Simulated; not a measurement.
Some values are withheld and marked by numbers in brackets.

## Cu wire along [110], 19 atoms a period: bands along the axis

The cell holds 19 atoms: 19 Cu. Its edges and angles: a = 14.060 Å, b = 17.067 Å, c = 2.511 Å, α = 90.0°, β = 90.0°, γ = 90.0°. Vacuum lies along a and b. The structure's axis is c.

| Quantity | Value |
| --- | --- |
| method | DFT PBE, plane waves, PAW; relaxation of a wire's period; PAW set soft_1 (and 1 further level or step) |
| program | unnamed code |
| settings of one run | cutoff 420 eV, 1×1×32 k-mesh, Fermi-Dirac occupations, smearing width 0.05 eV, PAW set soft 1 |
| cost | 2 runs, 18 min in all on 4 threads of Arm Neoverse N1, shared host (the runs of this entry) |
| notes | Values taken over the cell’s volume include its vacuum. |
| cell length, PBE | 2.511 Å |
| ballistic conductance by band crossings, a lower bound, PBE | [1] |

Fill in the bracketed values.

[1] ballistic conductance by band crossings, a lower bound, PBE (Cu wire along [110], 19 atoms a period): 13 G₀. Under PBE the cell's length is 2.51 Å, and the bands cross the Fermi level 13 times between Γ and Z, which gives a perfect wire at least 13 G₀ (opposite crossings within one step of the path cancel in such a count).

[Hosts, paths, dates, database ids (printed as entryN), source tags and the programs' standing remarks are cut or masked in the printed files.]
